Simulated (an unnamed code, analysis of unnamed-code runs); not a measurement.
# Calculated records

## ZnS (F-43m):N_S (−1), core-level shifts

The cell holds 64 atoms: 32 Zn, 31 S and 1 N. Its edges and angles: a = 10.593 Å, b = 10.593 Å, c = 10.593 Å, α = 90.0°, β = 90.0°, γ = 90.0°. It derives from ZnS (space group F-43m). Nearest the centre at fractional (0.375, 0.375, 0.375): N8 at 0.01 Å, Zn57 at 1.92 Å, Zn34 at 1.93 Å, Zn19 at 1.93 Å, Zn12 at 1.93 Å, S53 at 3.67 Å, S46 at 3.68 Å, S31 at 3.68 Å.

| Property | Result |
| --- | --- |
| method | plane-wave PAW DFT, LDA; single point of a charged defect supercell with a full core hole on one atom (and 1 further level or step) |
| program | unnamed code and analysis of the unnamed code runs 0.2.0 |
| settings of one run | cutoff 420 eV, 1×1×1 k-mesh, smearing width 0.01 eV, host energy dense -2058.72 eV/atom, host miss at planned k 0.0312798 eV/atom, planned k 1x1x1 Gamma-centred, hole atom 39, distance 5.29 Å, cell from the host's, relaxed in a run of its own |
| cost | 7 runs, 1.8 min in all on 8 threads of Arm Neoverse V2, shared host (the runs of this entry) |
| notes | The run is spin-polarised, with a total moment of 0.00 μB a cell (absolute 0.10). One k-point samples the zone, so gaps and level spacings can miss the band edges. Limits: sampling at the zone centre alone can move energies of charged and open-shell states by tenths of an eV or more in cells of this size; LDA makes the gap too small and tends to spread out bound carriers. |
| shift of Zn 2p on Zn57, 1.9 Å from the centre | -0.55 eV |
| shift of S 2p on S53, 3.7 Å from the centre | -0.20 eV |
| shift of S 2p on S40, 5.3 Å from the centre | -0.13 eV |
| shift of Zn 2p on Zn51, 4.4 Å from the centre | -0.12 eV |

The largest shift is -0.55 eV, on Zn57: a lower binding energy, as for an atom that has gained charge or whose hole is screened by the defect's electrons. Total-energy differences hold the final-state screening. The far atom is only some ångströms off, so it stands for the bulk roughly; holes see their images.

[Hosts, paths, dates, database ids (printed as entryN), source tags and the programs' standing remarks are cut or masked in the printed files.]
